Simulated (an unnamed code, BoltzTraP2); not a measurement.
## Mg3SbP (invented, antiperovskite type): band edges, effective masses and transport

Aim: where do the bands of Mg3SbP (invented, antiperovskite type) have their extrema, how heavy are electrons and holes, and what Seebeck coefficient follows?

Program: the unnamed code. Level of theory: DFT PBE, scalar-relativistic, plane waves, PAW. Results are calculated unless marked as measured.

Report form: the programs' logs are mostly left out.

### 1. The structure

Symmetry: Pm-3m, No. 221, cubic system. Conventional cell: a = 5.135 Å, b = 5.135 Å, c = 5.135 Å, α = 90.00°, β = 90.00°, γ = 90.00°. Nearest to Sb lie 12 Mg at 3.63 Å. Nearest to P lie 6 Mg at 2.57 Å. Nearest to Mg lie 2 P at 2.57 Å and 8 Mg at 3.63 Å and 4 Sb at 3.63 Å. Farther neighbours are not listed.

### 2. A first look on a coarse mesh

A cheap first run: it tells metal from semiconductor and sets the mesh and the occupations of what follows.

Contents of input.yaml:

```yaml
crystal:
  lattice:
    - [5.1352, 0.0, 0.0]
    - [0.0, 5.1352, 0.0]
    - [0.0, 0.0, 5.1352]
  atoms:
    - { symbol: Sb, position: [0.0, 0.0, 0.0] }
    - { symbol: P, position: [0.5, 0.5, 0.5] }
    - { symbol: Mg, position: [0.5, 0.5, 0.0] }
    - { symbol: Mg, position: [0.5, 0.0, 0.5] }
    - { symbol: Mg, position: [0.0, 0.5, 0.5] }
kpoints:
  mp_grid: { grid: [4, 4, 4] }
hamiltonian:
  xc: pbe
scf:
  occupations: { method: gaussian, width: 0.1 }
output:
  forces: true
  stress: true
  eigenvalues: true
```

Run with:

```sh
$ dft run input.yaml --threads 4 --pin off --max-ram 9216MiB --backend cpu --events-out ev --progress --plain --runs-dir out
```

Elapsed: 0.47 s, on 4 threads of Intel Xeon 6975P-C (Granite Rapids), shared host; peak memory 0.45 GiB.

Numbers from this step:

- free energy: -13012.9350 eV
- energy at zero smearing: -13012.9321 eV
- smearing term TS: 0.005901 eV
- pressure: -5.711 GPa
- energy per atom: -2602.5864 eV
- volume per atom: 27.08 Å³
- VBM k: 0, 0, 0
- CBM k: 0, 0, 0
- gap on the ground-state mesh: 0.02087 eV
- direct gap on the ground-state mesh: 0.02087 eV

The cell starts stretched (-5.7 GPa), and the mesh shows a gap of 0.02 eV.

### 3. Relaxation, smearing width 0.1 eV

Band edges move by tens of meV for each per cent of volume, so cell and ions are relaxed before anything is read from the bands.

Changes to input.yaml since step 2:

```diff
@@ -12,3 +12,3 @@
 kpoints:
-  mp_grid: { grid: [4, 4, 4] }
+  mp_grid: { grid: [8, 8, 8] }
 hamiltonian:
@@ -21 +21,6 @@
   eigenvalues: true
+relax:
+  adjacent_minimum: "off"
+  f_tol: 0.005
+  max_steps: 80
+  cell: { stress_tol: 0.05 }
```

It took 5.7 s on 4 threads; peak memory 0.55 GiB.

Step by step:

| step | energy less that of the first step (eV) | largest force component (eV/Å) | pressure (GPa) | volume (Å³) |
| --- | --- | --- | --- | --- |
| 1 | 0.0000 | 0.0000 | -5.70 | 135.42 |
| 2 | -0.3743 | 0.0000 | -1.29 | 119.50 |
| 3 | -0.3864 | 0.0000 | 0.38 | 115.54 |
| 4 | -0.3874 | 0.0000 | 0.00 | 116.40 |
| 5* | -0.3861 | 0.0000 | -0.01 | 116.40 |

Relaxation steps marked * repeat the geometry before them on a plane-wave basis chosen anew for their cell, so energy and pressure can jump there.

The run keeps the 48 symmetry operations that it works with, so distortions that break them were not tested.

| conventional cell, symmetrised | before | after | change |
| --- | --- | --- | --- |
| a (Å) | 5.135 | 4.883 | -4.9 % |
| b (Å) | 5.135 | 4.883 | -4.9 % |
| c (Å) | 5.135 | 4.883 | -4.9 % |
| volume (Å³/atom) | 27.08 | 23.28 | -14.0 % |

Final coordinates:

```xyz
5
Lattice="4.8825 0.0000 0.0000 0.0000 4.8825 0.0000 0.0000 0.0000 4.8825" Properties=species:S:1:pos:R:3 pbc="T T T"
Sb    0.0000    0.0000    0.0000
P     2.4413    2.4413    2.4413
Mg    2.4413    2.4413    0.0000
Mg    2.4413    0.0000    2.4413
Mg    0.0000    2.4413    2.4413
```

This step gave:

* free energy: -13013.3703 eV
* energy at zero smearing: -13013.3699 eV
* smearing term TS: 6.99e-4 eV
* pressure: -0.005704 GPa
* energy per atom: -2602.6740 eV
* volume per atom: 23.28 Å³
* gap on the ground-state mesh: 0.06949 eV
* direct gap on the ground-state mesh: 0.06949 eV

The relaxation ends with a pressure of -0.01 GPa.

### 4. Relaxation, smearing width 0.01 eV

This relaxation starts from the cell in which the run before ended, with a plane-wave basis chosen for that cell.

input.yaml, the sections that differ from step 3:

```yaml
crystal:
  lattice:
    - [4.8825498852, 0.0, 0.0]
    - [0.0, 4.8825498852, 0.0]
    - [0.0, 0.0, 4.8825498852]
  atoms:
    - { symbol: Sb, position: [0.0, 0.0, 0.0] }
    - { symbol: P, position: [0.5, 0.5, 0.5] }
    - { symbol: Mg, position: [0.5, 0.5, 0.0] }
    - { symbol: Mg, position: [0.5, 0.0, 0.5] }
    - { symbol: Mg, position: [0.0, 0.5, 0.5] }
scf:
  occupations: { method: gaussian, width: 0.01 }
# kpoints, hamiltonian, output, relax: as in step 3
```

Elapsed: 2.2 s, on 4 threads; peak memory 0.52 GiB; 7.9 s of CPU time.

Little changed from the start: no atom moved by 0.005 Å and no cell edge by 0.1 %.

Numbers from this step:

* free energy: -13013.3700 eV
* pressure: -0.005880 GPa
* gap on the ground-state mesh: 0.06797 eV
* direct gap on the ground-state mesh: 0.06797 eV

Between step 3 and this run (smearing width 0.01 eV) the value for the gap on the ground-state mesh moves from 0.0695 eV to 0.0680 eV.

### 5. Tighter thresholds

The runs that follow take small differences, which need a base closer to rest than an ordinary relaxation gives.

Changes to input.yaml since step 4:

```diff
@@ -21,6 +21,10 @@
   eigenvalues: true
+  write_density: true
+  write_potential: true
+  elf: true
+  volumetric_format: npy
 relax:
   adjacent_minimum: "off"
-  f_tol: 0.005
-  max_steps: 80
-  cell: { stress_tol: 0.05 }
+  f_tol: 0.001
+  max_steps: 60
+  cell: { stress_tol: 0.01 }
```

The job ended after 2.5 s (4 threads; peak memory 0.52 GiB; 8.8 s of CPU time).

Little changed from the start: no atom moved by 0.005 Å and no cell edge by 0.1 %.

This step gave:

```
pressure : -0.005885 GPa
```

ELF in the ac plane at fractional y = 0.500, with atoms of P and Mg within 0.2 Å of it. It is the smooth field of the valence electrons, not physical close to the nuclei.

Ten even steps from '_' (0.01) to '@' (0.85), each cell a mean:
```
........__::======..__......
........____::::..__........
......::--------------::....
____::==**%%@@@@@@%%++--..__
..__..**%%@@@@@@@@@@%%--__..
==--..**@@@@==--**@@@@--..==
--==..**@@##____--@@@@--::==
--==..**@@%%::__==@@@@--::==
--....**@@@@%%##@@@@%%--__::
____..++%%@@@@@@@@%%**--____
......--++**********==::....
....................::......
........__..====--____......
........__------==..__......
```
Columns run along a (4.9 Å), rows up along c (4.9 Å). Atoms in or near the plane, at fractional coordinates: P at (0.50, 0.50), Mg at (0.50, 0.00), Mg at (0.00, 0.50).

Valence density in the ac plane at fractional y = 0.500, with atoms of P and Mg within 0.2 Å of it. It is the smooth field of the valence electrons, not physical close to the nuclei.

Ten steps, logarithmic in the rise over the least value, from '0' (0 e/Å³) to '9' (23 e/Å³), each cell a mean:
```
00000388610000
00000134200000
00000011100000
00000112110000
10001222221001
75112222221126
97212210222148
96212221221138
42011222221013
00001122210000
00000111100000
00000022100000
00000267500000
00000499710000
```
Columns run along a (4.9 Å), rows up along c (4.9 Å). Atoms in or near the plane, at fractional coordinates: P at (0.50, 0.50), Mg at (0.50, 0.00), Mg at (0.00, 0.50).

Electrostatic potential energy in the ac plane at fractional y = 0.500, with atoms of P and Mg within 0.2 Å of it. With pseudopotentials it is smooth inside the atoms' cores, unlike the true potential.

Ten even steps from '_' (-66 eV) to '@' (10 eV), each cell a mean:
```
@@@@@@@@%%**..__--##@@@@@@@@
@@@@@@@@@@%%**++##%%@@@@@@@@
@@@@@@@@@@@@%%%%%%@@@@@@@@@@
@@@@@@@@@@@@%%%%@@@@@@@@@@@@
##%%%%@@@@%%##**##@@@@@@%%##
::++%%@@%%**::..==##@@%%##--
__::##%%%%==____..**%%%%++__
__--##%%%%++..__::##%%%%**..
++##%%@@@@##++==**%%@@@@%%**
%%%%@@@@@@@@%%%%%%@@@@@@@@%%
@@@@@@@@@@@@%%%%@@@@@@@@@@@@
@@@@@@@@@@%%####%%%%@@@@@@@@
@@@@@@@@%%##--::++%%@@@@@@@@
@@@@@@@@%%++____::##@@@@@@@@
```
Columns run along a (4.9 Å; values clipped at the 3rd and 97th percentile), rows up along c (4.9 Å). Atoms in or near the plane, at fractional coordinates: P at (0.50, 0.50), Mg at (0.50, 0.00), Mg at (0.00, 0.50).

### 6. Bands over the whole zone

Transport needs the bands over the whole zone. They are solved at fixed density on 10×10×10 points, with empty bands.

input.yaml, the sections that differ from step 5:

```yaml
kpoints:
  mp_grid: { grid: [8, 8, 8] }
  band_path:
    path:
      - [[0.0, 0.0, 0.0], [0.0, 0.5, 0.0], [0.5, 0.5, 0.0], [0.0, 0.0, 0.0], [0.5, 0.5, 0.5], [0.0, 0.5, 0.0]]
      - [[0.5, 0.5, 0.5], [0.5, 0.5, 0.0]]
    npoints: 8
scf:
  occupations: { method: gaussian, width: 0.01 }
  n_extra_bands: 11
output:
  eigenvalues: true
  boltztrap: { nscf_kmesh: [10, 10, 10] }
checkpoint:
  read: start.run
  write: ck
  compress: false
  write_wavefunctions: false
  write_every: 100000
# crystal, hamiltonian: as in step 5
# relax: removed
```

The job ended after 3 s (4 threads; peak memory 0.49 GiB).

This step gave:

```
free energy                         : -13013.3698 eV
gap on the ground-state mesh        : 0.06794 eV
direct gap on the ground-state mesh : 0.06794 eV
```

Electronic bands along the path, in eV, zero at the Fermi level of the run; v1 is the highest filled band, c1 the lowest empty one:

| point | v4 | v3 | v2 | v1 | c1 | c2 | c3 | c4 |
| --- | --- | --- | --- | --- | --- | --- | --- | --- |
| Γ | -3.81 | -0.03 | -0.03 | -0.03 | 0.03 | 0.03 | 0.79 | 4.18 |
| halfway | -3.62 | -1.90 | -0.50 | -0.50 | 0.41 | 1.55 | 2.79 | 3.46 |
| X | -3.39 | -3.02 | -1.00 | -1.00 | 1.25 | 1.91 | 3.35 | 4.52 |
| halfway | -3.30 | -1.78 | -1.04 | -0.72 | 1.46 | 1.85 | 2.72 | 3.05 |
| M | -3.21 | -0.79 | -0.79 | -0.32 | 0.43 | 0.94 | 1.99 | 1.99 |
| halfway | -3.48 | -2.12 | -0.59 | -0.56 | 1.38 | 1.56 | 2.58 | 2.66 |
| Γ | -3.81 | -0.03 | -0.03 | -0.03 | 0.03 | 0.03 | 0.79 | 4.18 |
| halfway | -4.04 | -1.39 | -1.39 | -1.20 | 2.21 | 2.32 | 2.32 | 3.41 |
| R | -4.55 | -2.85 | -2.85 | -2.85 | 3.84 | 3.84 | 3.84 | 5.51 |
| halfway | -4.06 | -2.19 | -1.52 | -0.73 | 1.61 | 2.02 | 2.50 | 4.22 |
| X | -3.39 | -3.02 | -1.00 | -1.00 | 1.25 | 1.91 | 3.35 | 4.52 |
| jump to R | -4.55 | -2.85 | -2.85 | -2.85 | 3.84 | 3.84 | 3.84 | 5.51 |
| halfway | -3.98 | -2.00 | -1.89 | -1.89 | 1.91 | 2.99 | 2.99 | 3.38 |
| M | -3.21 | -0.79 | -0.79 | -0.32 | 0.43 | 0.94 | 1.99 | 1.99 |

On this path the gap is direct, 0.07 eV, with the valence top at Γ and the conduction bottom at Γ.

### 7. Effective masses

The curvature is taken from levels at small steps around each extremum, in 13 directions and at two step lengths.

input.yaml, the sections that differ from step 6:

```yaml
kpoints:
  mp_grid: { grid: [8, 8, 8] }
output:
  eigenvalues: true
  eigenstates:
    kpoints:
      - [0.0, 0.0, 0.0]
      - [0.006216656, 0.0, 0.0]
      - [0.0, 0.006216656, 0.0]
      - [0.0, 0.0, 0.006216656]
      - [0.004395839, 0.004395839, 0.0]
      - [0.004395839, -0.004395839, 0.0]
      - [0.004395839, 0.0, 0.004395839]
      - [0.004395839, 0.0, -0.004395839]
      [... 204 more points cut here ...]
# crystal, hamiltonian, scf, checkpoint: as in step 6
```

It took 5.2 s on 4 threads; peak memory 0.7 GiB; 20 s of CPU time.

Numbers from this step:

- gap: 0.0679 eV
- least direct gap at the extrema: 0.0679 eV

Principal masses from central differences at 0.008 and 0.03 1/Å; none where several bands meet, where no mass tensor could be fitted or where the gap at the point is too small for a parabola. Band extrema:

| band | point | k1 | k2 | k3 | valleys in the zone | degeneracy | E - E_VBM (eV) | direct gap there (eV) | m1 (m_e) | m2 (m_e) | m3 (m_e) | DOS mass of one valley (m_e) | conductivity mass (m_e) | non-parabolicity (1/eV) |
| --- | --- | --- | --- | --- | --- | --- | --- | --- | --- | --- | --- | --- | --- | --- |
| conduction | Γ | 0 | 0 | 0 | 1 | 2 | 0.0679 | 0.0679 | - | - | - | - | - | - |
| conduction | M | 0 | -0.5 | -0.5 | 3 | 1 | 0.4615 | 0.7462 | 0.171 | 0.171 | 0.202 | 0.181 | 0.18 | - |
| valence | Γ | 0 | 0 | 0 | 1 | 3 | 0 | 0.0679 | - | - | - | - | - | - |
| valence | M | 0 | -0.5 | -0.5 | 3 | 1 | -0.2848 | 0.7462 | 0.0716 | 0.601 | 0.601 | 0.296 | 0.174 | 1.7 |

Cartesian directions of the cell. Directional masses, by row:

| band | point | branch from the edge | offset from the edge (eV) | m along 100 (m_e) | m along 010 (m_e) | m along 001 (m_e) | m along 110 (m_e) | m along 101 (m_e) | m along 011 (m_e) | m along 111 (m_e) |
| --- | --- | --- | --- | --- | --- | --- | --- | --- | --- | --- |
| conduction | Γ | 1 | 0 | 1.05 | 1.05 | 1.05 | 0.099 | 0.099 | 0.099 | 0.0509 |
| conduction | M | 1 | 0 | 0.201 | 0.171 | 0.171 | 0.185 | 0.185 | 0.171 | 0.18 |
| valence | Γ | 1 | 0 | 0.719 | 0.719 | 0.719 | 0.721 | 0.721 | 0.721 | 0.0604 |
| valence | M | 1 | 0 | 0.0716 | 0.6 | 0.6 | 0.128 | 0.128 | 0.6 | 0.174 |

The band alignment (eV, zero at the valence-band maximum):

|  | energy (eV) |
| --- | --- |
| conduction Γ | 0.07 |
| conduction Γ | 0.07 |
| conduction M | 0.46 |
| valence Γ | 0.00 |
| valence Γ | 0.00 |
| valence Γ | 0.00 |
| valence M | -0.28 |

The refined gap is 0.068 eV, within a few meV of the value on the ground-state mesh. The valence top is threefold here, which spin–orbit coupling would split.

(Part 1 of 2 ends here.)

[Launcher and loader lines and one remark on files are left out of these logs.]

[Logs are printed without paths, hosts, clocks, repeated set-up lines and the standing remarks that a program may print on its own settings, such as how far it seeks lower states.]

[Hosts, paths, dates, database ids (printed as entryN), source tags and the programs' standing remarks are cut or masked in the printed files.]
